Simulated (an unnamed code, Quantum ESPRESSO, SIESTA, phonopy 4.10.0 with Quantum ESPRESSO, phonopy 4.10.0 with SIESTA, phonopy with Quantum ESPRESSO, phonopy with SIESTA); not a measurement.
# LiSc (Pm-3m): phonons from several programs

Aim: the phonons of LiSc (Pm-3m) from the forces of several programs and bases.

Method: DFT PBE, plane waves, GBRV ultrasoft pseudopotentials (first level), in Quantum ESPRESSO 7.5.

The structure was built from a prototype and need not be the compound's stable phase.

## (1) Set-up

It takes space group Pm-3m (No. 221, cubic). The conventional cell has a = 3.522 Å, b = 3.522 Å, c = 3.522 Å, α = 90.00°, β = 90.00°, γ = 90.00°. Nearest to Li lie 8 Sc at 3.05 Å. Nearest to Sc lie 8 Li at 3.05 Å. Farther neighbours are not listed.

Coordinates:

```cif
data_structure
_symmetry_space_group_name_H-M 'Pm-3m'
_symmetry_Int_Tables_number 221
_cell_length_a 3.5223
_cell_length_b 3.5223
_cell_length_c 3.5223
_cell_angle_alpha 90.000
_cell_angle_beta 90.000
_cell_angle_gamma 90.000
_cell_volume 43.70
loop_
_atom_site_label
_atom_site_type_symbol
_atom_site_symmetry_multiplicity
_atom_site_Wyckoff_symbol
_atom_site_fract_x
_atom_site_fract_y
_atom_site_fract_z
_atom_site_occupancy
Li1 Li 1 a 0.00000 0.00000 0.00000 1
Sc1 Sc 1 b 0.50000 0.50000 0.50000 1
```

## (2) A probe with smearing

A cheap run with smearing and empty bands tells whether the crystal has a gap, which sets the smearing width and the k meshes later on.

This step: DFT PBE, scalar-relativistic, plane waves, PAW; PAW set soft_1 (unnamed code).

input.yaml reads:

```yaml
crystal:
  lattice:
    - [3.52230651, 0.0, 0.0]
    - [0.0, 3.52230651, 0.0]
    - [0.0, 0.0, 3.52230651]
  atoms:
    - { symbol: Li, position: [0.0, 0.0, 0.0] }
    - { symbol: Sc, position: [0.5, 0.5, 0.5] }
kpoints:
  mp_grid: { grid: [6, 6, 6] }
hamiltonian:
  xc: pbe
  pseudopotentials: { kind: paw, paw: { folder: soft_1 } }
scf:
  occupations: { method: gaussian, width: 0.1 }
output:
  forces: true
  stress: true
  eigenvalues: true
```

The run is started by

```console
dft run input.yaml --threads 4 --pin off --max-ram 9216MiB --backend cpu --events-out ev --progress --plain --runs-dir out
```

The runs that follow: the level's own cell, Quantum ESPRESSO PBE; forces on displaced supercells, Quantum ESPRESSO PBE (own cell); force constants by phonopy, Quantum ESPRESSO PBE (own cell); relaxing the cell, SIESTA PBE DZ; displaced cells, SIESTA PBE DZ (own cell); force constants by phonopy, SIESTA PBE DZ (own cell); the two compared: Quantum ESPRESSO PBE GBRV ultrasoft 45 (own cell) and SIESTA PBE DZ (own cell); displaced cells, SIESTA PBE TZP; force constants by phonopy, SIESTA PBE TZP; side by side: Quantum ESPRESSO PBE GBRV ultrasoft 45 (own cell) and SIESTA PBE TZP; the ladder. Settings of the main run: X PBE, P GBRV ultrasoft, cutoff 45 Ry, smearing width 0.00735 Ry, 5×5×5 k-mesh, own relaxed cell on, 2×2×2 supercell, displacement 0.02 Å, n displaced cells 2.

Q: Predict the highest frequency, Quantum ESPRESSO PBE GBRV ultrasoft 45 (own cell).

In the first level's cell, SIESTA PBE TZP misses Quantum ESPRESSO PBE GBRV ultrasoft 45 by 1.3 % of its highest frequency (root mean square). Each in its own relaxed cell, SIESTA PBE DZ misses Quantum ESPRESSO PBE GBRV ultrasoft 45 by 8.2 % of its highest frequency (root mean square). With Quantum ESPRESSO PBE, LiSc is stable on the wavevectors solved, and its spectrum reaches 358 cm⁻¹.

```
highest optical zone-centre mode (no LO-TO term) (first level)                   : 355.4 cm⁻¹
lowest mode on the q mesh (acoustic ones at the zone centre apart) (first level) : 93.1 cm⁻¹
heat capacity at 300 K (first level)                                             : 22.4 J/(mol atoms K)
highest frequency, Quantum ESPRESSO PBE GBRV ultrasoft 45 (own cell)             : 358.2 cm⁻¹
highest frequency, SIESTA PBE DZ (own cell)                                      : 392.4 cm⁻¹
highest frequency, SIESTA PBE TZP                                                : 355.4 cm⁻¹
```

SIESTA PBE DZ (own cell) and SIESTA PBE TZP stand 9.0 % apart by the same measure. Where modes are paired by rank, a crossing of modes can hide larger changes than these shares show. These are harmonic frequencies at zero temperature: anharmonic shifts and linewidths and thermal expansion are left out. In a metal the frequencies hang on the k mesh and the smearing, most of all near Kohn anomalies. The q mesh stands for a supercell only 7.0 Å across, so branches between the solved wavevectors are rough. The structure is a hypothetical one, built on a prototype. The electrons are smeared by 0.1 eV in the forces, which acts like an electron temperature; in a metal or semimetal, modes can move by several per cent with it and with the k mesh.

Measured cost (PBE, LiSc), on 4 threads of Arm Neoverse V2, shared host:

| program | run | atoms | k-mesh | cutoff | wall time |
| --- | --- | --- | --- | --- | --- |
| unnamed code | SCF | 2 | 6×6×6 | 420 eV | 0.32 s |

[Host names and launcher messages were left out of these logs when they were recorded.]

[Logs are printed without paths, hosts, clocks, repeated set-up lines and the standing remarks that a program may print on its own settings, such as how far it seeks lower states.]

[Hosts, paths, dates, database ids (printed as entryN), source tags and the programs' standing remarks are cut or masked in the printed files.]
